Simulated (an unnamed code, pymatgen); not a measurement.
## What cell gives these lines?

Radiation: neutrons of λ = 1.5402 Å. One phase. Its formula is Ca2La. Its calculated density is 3.03 g/cm³.

Simulated with pymatgen: kinematic powder neutron diffraction, constant wavelength, bound coherent scattering lengths of natural elements, Lorentz factor 1/(sin² θ cos θ), nuclear scattering alone; no thermal factor. In this Laue class inequivalent planes fall at the same angle; a line is named by one strong member, which may differ between radiations. Listed are the 25 strongest lines between 5° and 80°.

| 2θ (°) | d (Å) | I |
| --- | --- | --- |
| 16.642 | 5.3214 | 11.3 |
| 24.222 | 3.6705 | 0.2 |
| 29.033 | 3.0723 | 95.9 |
| 29.532 | 3.0215 | 100.0 |
| 33.648 | 2.6607 | 2.9 |
| 38.158 | 2.3559 | 0.4 |
| 41.891 | 2.1543 | 52.6 |
| 45.025 | 2.0113 | 3.5 |
| 49.620 | 1.8353 | 3.7 |
| 51.462 | 1.7738 | 34.4 |
| 51.774 | 1.7639 | 73.3 |
| 52.701 | 1.7350 | 25.6 |
| 57.657 | 1.5971 | 0.2 |
| 58.520 | 1.5756 | 17.2 |
| 60.174 | 1.5362 | 26.8 |
| 61.294 | 1.5107 | 20.2 |
| 62.904 | 1.4759 | 2.0 |
| 65.837 | 1.4171 | 0.2 |
| 68.442 | 1.3693 | 48.0 |
| 69.228 | 1.3557 | 34.0 |
| 70.742 | 1.3304 | 0.9 |
| 74.283 | 1.2754 | 12.3 |
| 76.008 | 1.2507 | 21.0 |
| 78.014 | 1.2235 | 3.5 |
| 78.219 | 1.2208 | 1.5 |

Q: What are the crystal system, the lattice parameters and the possible space groups?

The lines index on hexagonal axes, where 1/d² = 4(h² + hk + k²)/(3a²) + l²/c². Least squares over the listed lines gives 4/(3a²) = 0.035314 and 1/c² = 0.074223 Å⁻².

```
2θ (°)  1/d² obs  hkl  1/d² calc
16.642   0.03531  100    0.03531
24.222   0.07422  001    0.07422
29.033   0.10594  110    0.10594
29.532   0.10953  011    0.10954
33.648   0.14125  200    0.14126
38.158   0.18016  111    0.18016
41.891   0.21548  201    0.21548
45.025   0.24720  210    0.24720
49.620   0.29689  002    0.29689
51.462   0.31782  300    0.31782
51.774   0.32142  121    0.32142
52.701   0.33220  102    0.33220
57.657   0.39205  301    0.39205
58.520   0.40283  112    0.40283
```

(The table shows the first 14 lines; the rest index alike.) Cell: a = 6.1447 Å, c = 3.6706 Å; volume 120.0 Å³.

In the true structure no condition holds for general hkl: the lattice is primitive. The space group sets no further condition on zones or rows. Absences alone leave P3, P-3, P312, P321, P3m1, P31m, P-31m, P-3m1, P6, P-6, P6/m, P622, P6mm, P-6m2, P-62m and P6/mmm; intensities must choose among them.

Z = ρV/(1.6605 M) = 3.03 × 120.0/(1.6605 × 219.06) = 1.00, so Z = 1.

The structure behind the pattern is Ca2La in P-3m1 (no. 164):

```
site  atom    x    y       z
  1a    La    0    0       0
  2d    Ca  2/3  1/3  0.6119
```

The structure is made up (other elements in a known structure type) and was relaxed with DFT (PBE) in that symmetry; it need not be stable.

Measured cost of the runs behind these results (Ca2La), all on 4 threads of Arm Neoverse V2, shared host:

| program | run | level | atoms | k-mesh | cutoff | wall time |
| --- | --- | --- | --- | --- | --- | --- |
| pymatgen | neutron powder pattern | – | – | – | – | 1.3 s |
| unnamed code | cell relaxation | PBE | 3 | 6×6×7 | 420 eV | 8.4 s |

[Logs are printed without paths, hosts, clocks, repeated set-up lines and the standing remarks that a program may print on its own settings, such as how far it seeks lower states.]

[A formula made up here can match a known compound.]
